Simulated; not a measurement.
# Linear and quadratic Stark coefficients of the band gap in a hypothetical H-SiC-F chair monolayer

A silicon carbide sheet with hydrogen on one face and fluorine on the other has two unlike sides, so a gate field can widen or narrow its band gap according to the field's direction. A designer would want to know how strongly, and whether a few computed fields suffice to predict a stronger one. The monolayer treated here is hypothetical: its cell was built on a structure type and relaxed. The working is a first attempt and contains one error, which a later check exposes and which is then put right.

## From the field to a straight line

A field F along the normal z adds eFz to the energy of an electron. The charge induced in the layer weakens this term. The first approximation is to describe the weakening by a single factor ε_eff, although the true screening varies across the layer. To first order each band edge then moves with the centre of its own charge density, and the gap changes by aF, with

a = e(z_c − z_v)/ε_eff

where z_c and z_v are the centres of the conduction and valence edge states. In a sheet with a mirror plane parallel to it or an inversion centre, F and −F would give the same gap, and a would vanish.

To second order the field mixes each edge state n with the other states m of the same wave vector:

ΔE_n = (eF/ε_eff)² Σ_m |⟨m|z|n⟩|²/(E_n − E_m)

States above an edge push it down and states below push it up. Stopping at this order gives

E_g = E₀ + aF + bF²

Y = (E_g − E₀)/F = a + bF

A plot of Y against F is therefore a straight line with slope b and intercept a. Since 1 eV per V/Å equals 1 e Å, the number |a| is also a length in Å, the effective separation of electron and hole.

| quantity | symbol | value | unit | origin |
| --- | --- | --- | --- | --- |
| gap without field | E_0 | 2.6889 | eV | computed [1] |
| withheld field, as in the vacuum outside | F^* | 0.3 | V/Å | setting of the series |
| distance between the outermost atomic planes | t | 3.515 | Å | computed [1] |

[1] Computed: unnamed code, plane-wave DFT, PBE-D3(BJ), built-in PAW.

F is the field in the vacuum outside the layer, and the atoms are held at their zero-field places.

## Fitting the four fields

The first row shows how Y is formed: (2.6835 − 2.6889)/(−0.05) = 0.108 e Å. The row at 0.3 V/Å is kept out of the fit.

Fitted rows; u = F less its mean, w = Y less its mean; the sums of the last two columns are S_xx and S_xy (computed: unnamed code, plane-wave DFT, PBE-D3(BJ), built-in PAW):

| E_g (eV) | F (V/Å) | Y (e Å) | u | w | u² | u·w |
| --- | --- | --- | --- | --- | --- | --- |
| 2.6835 | −0.05 | 0.108 | −0.125 | 0.0127 | 0.015625 | −0.0015875 |
| 2.6938 | 0.05 | 0.098 | −0.025 | 0.0027 | 0.000625 | −0.0000675 |
| 2.6981 | 0.10 | 0.092 | 0.025 | −0.0033 | 0.000625 | −0.0000825 |
| 2.7055 | 0.20 | 0.083 | 0.125 | −0.0123 | 0.015625 | −0.0015375 |
| sum | 0.30 | 0.381 |  |  | 0.032500 | −0.0032750 |
| mean | 0.075 | 0.0953 |  |  |  |  |

The least-squares slope is

b = S_xy/S_xx = (−0.0032750)/0.032500 = −0.101 e Å²/V

and the line passes through the point of means, so

a = Ȳ − bF̄ = 0.0953 − (−0.101) × 0.075 = 0.1029 e Å

Residuals of the line, Y less (intercept + slope × F) (arithmetic):

| F | Y | line | residual |
| --- | --- | --- | --- |
| −0.05 | 0.108 | 0.1080 | 0.0000 |
| 0.05 | 0.098 | 0.0979 | 0.0001 |
| 0.10 | 0.092 | 0.0928 | −0.0008 |
| 0.20 | 0.083 | 0.0827 | 0.0003 |

The scatter s is found by squaring the four residuals, adding them, dividing by 4 − 2 = 2 and taking the root:

s = √[(0.0000² + 0.0001² + 0.0008² + 0.0003²)/2] = 6.1×10⁻⁴ e Å

This is no larger than rounding allows. Half a unit in the last digit of a gap, divided by 0.05 V/Å, already shifts Y by about 0.001 e Å, so the pattern of the residuals carries no message.

## The gap at the withheld field

With both terms, at F∗ = 0.3 V/Å,

E∗ = E₀ + F∗(a + bF∗) = 2.6889 + 0.3 × (0.1029 − 0.101 × 0.3) = 2.711 eV

With the linear term alone,

E∗_lin = E₀ + aF∗ = 2.6889 + 0.1029 × 0.3 = 2.720 eV

The field lies beyond the fitted range, which magnifies any error of the slope. The standard error of Y there is

σ_pred = s√[1 + 1/n + (F∗ − F̄)²/S_xx]

σ_pred = 6.1×10⁻⁴ × √(1 + 1/4 + 0.05062/0.032500) = 0.0010 e Å

Multiplied by the field, this is a few tenths of a meV in the gap. It is a guide only, because the scatter of computed rows is rounding and misfit, not random error.

## What the coefficients say of the edge states

As a share of the distance between the outermost atomic planes, the effective separation is

|a|/t = 0.1029/3.515 = 0.029

Either the two edge states have nearly the same centre, or the field between them is very strongly screened. A single sheet with a gap of this size should weaken a normal field by a factor of roughly 2 to 4, far too little to hide a separation comparable with the thickness. The edge states are therefore not divided between the two faces. With a single screening factor, the positive sign of a places the conduction state slightly farther along +z.

The negative b means that the field's second-order effect narrows the gap. The coefficient b gives only the net effect, but the full calculation also gives the two edges separately. On its common energy scale the conduction edge bends downward with the field, as it does when higher conduction states push it down. The valence edge bends only slightly, also downward, which offsets a small part of the narrowing. The narrowing therefore comes from the conduction edge.

## Tuning by a gate

Gate fields are commonly quoted in V/nm. With 10 Å to the nanometre and 10³ meV to the eV, the slope at small field becomes

dE_g/dF = 0.1029 × 10 × 10³ = 1030 meV per V/nm

The fitted rows offer a check. The strongest of them, 0.20 V/Å, moves the gap from 2.6889 to 2.7055 eV, or by about 17 meV. That field is a drop of 2 V over a nanometre, yet the slope just found claims a far larger shift for 1 V/nm. The two cannot both be right.

The fault is in the conversion. The nanometre stands in the denominator of the field: 1 V/nm is 1 V spread over 10 Å, or 0.1 V/Å. The factor must be 0.1, not 10:

dE_g/dF = 0.1029 × 0.1 × 10³ = 10.3 meV per V/nm

The row at 0.10 V/Å, which is 1 V/nm, shows a shift of 2.6981 − 2.6889 = 0.0092 eV. The remaining difference of about 1 meV is the quadratic term. The coefficients and the predicted gaps did not use the faulty conversion and stand unchanged.

## Against the full calculation

| quantity | this estimate | held against | unit | estimate less reference |
| --- | --- | --- | --- | --- |
| gap at 0.3 V/Å, two terms | 2.711 | 2.711 (a) | eV | 0 |
| the same, linear term alone | 2.720 | 2.711 (a) | eV | +0.0090 |

(a) Full calculation of the withheld field, by the program, plane-wave DFT, PBE-D3(BJ), built-in PAW.

The reference is a density-functional calculation at the withheld field, at the same PBE-D3(BJ) level as the fitted rows. The two-term prediction agrees with it to the printed digits. Most of those digits come from E₀; what is tested is the shift of about 0.022 eV. The linear term alone overshoots by 0.009 eV, which is the size of the negative term bF² that it leaves out, so the curvature is needed at this field.

The agreement supports the expansion, not the absolute gap. PBE understates gaps, for a sheet of this kind probably by an eV or more; the shifts are sounder.

## Where the formula holds

- **Field.** The expansion is tested from −0.05 to 0.3 V/Å. Its slope, a + 2bF, would vanish near 0.5 V/Å, but that turning point is an extrapolation. In stronger fields higher terms enter, or another state becomes the band edge. A state drawn out into the vacuum would make the gap fall much more steeply.
- **Temperature.** The coefficients belong to a static lattice. Vibrations shift and broaden the edges, and at room temperature the thermal energy of about 26 meV exceeds the shift produced by 1 V/nm. In a steady field the atoms also move, and because a is so small, their contribution may be comparable with it.
- **Size.** The layer must be wide compared with its thickness. In narrow ribbons, edge states and stray fields matter. In a multilayer the two band edges can settle on different layers, and the layer spacing then sets the linear term.
- **Doping.** The layer must be neutral. Gated carriers make the fields on its two faces unequal, and the charge and potential must then be solved together.
- **Coupling.** Neighbouring materials must not hybridise with the edge states. In a gate dielectric, F corresponds to the field there multiplied by the relative permittivity. An optical absorption line also follows the change in exciton binding, which this formula omits.

Measured cost of this study's runs, whether or not they are used above (PBE-D3(BJ), SiHCF, 4 atoms, cutoff 420 eV), all on 2 threads of Intel Xeon Platinum 8488C (Sapphire Rapids), shared host:

| run | k-mesh | runs | wall time |
| --- | --- | --- | --- |
| SCF, bands and DOS | 18×18×1 | 2 | 27 s each |
| SCF and bands | 18×18×1 | 4 | 5.9 to 6.1 s each |
| relaxation of atoms | 12×12×1 | 2 | 6 to 6.9 s each |
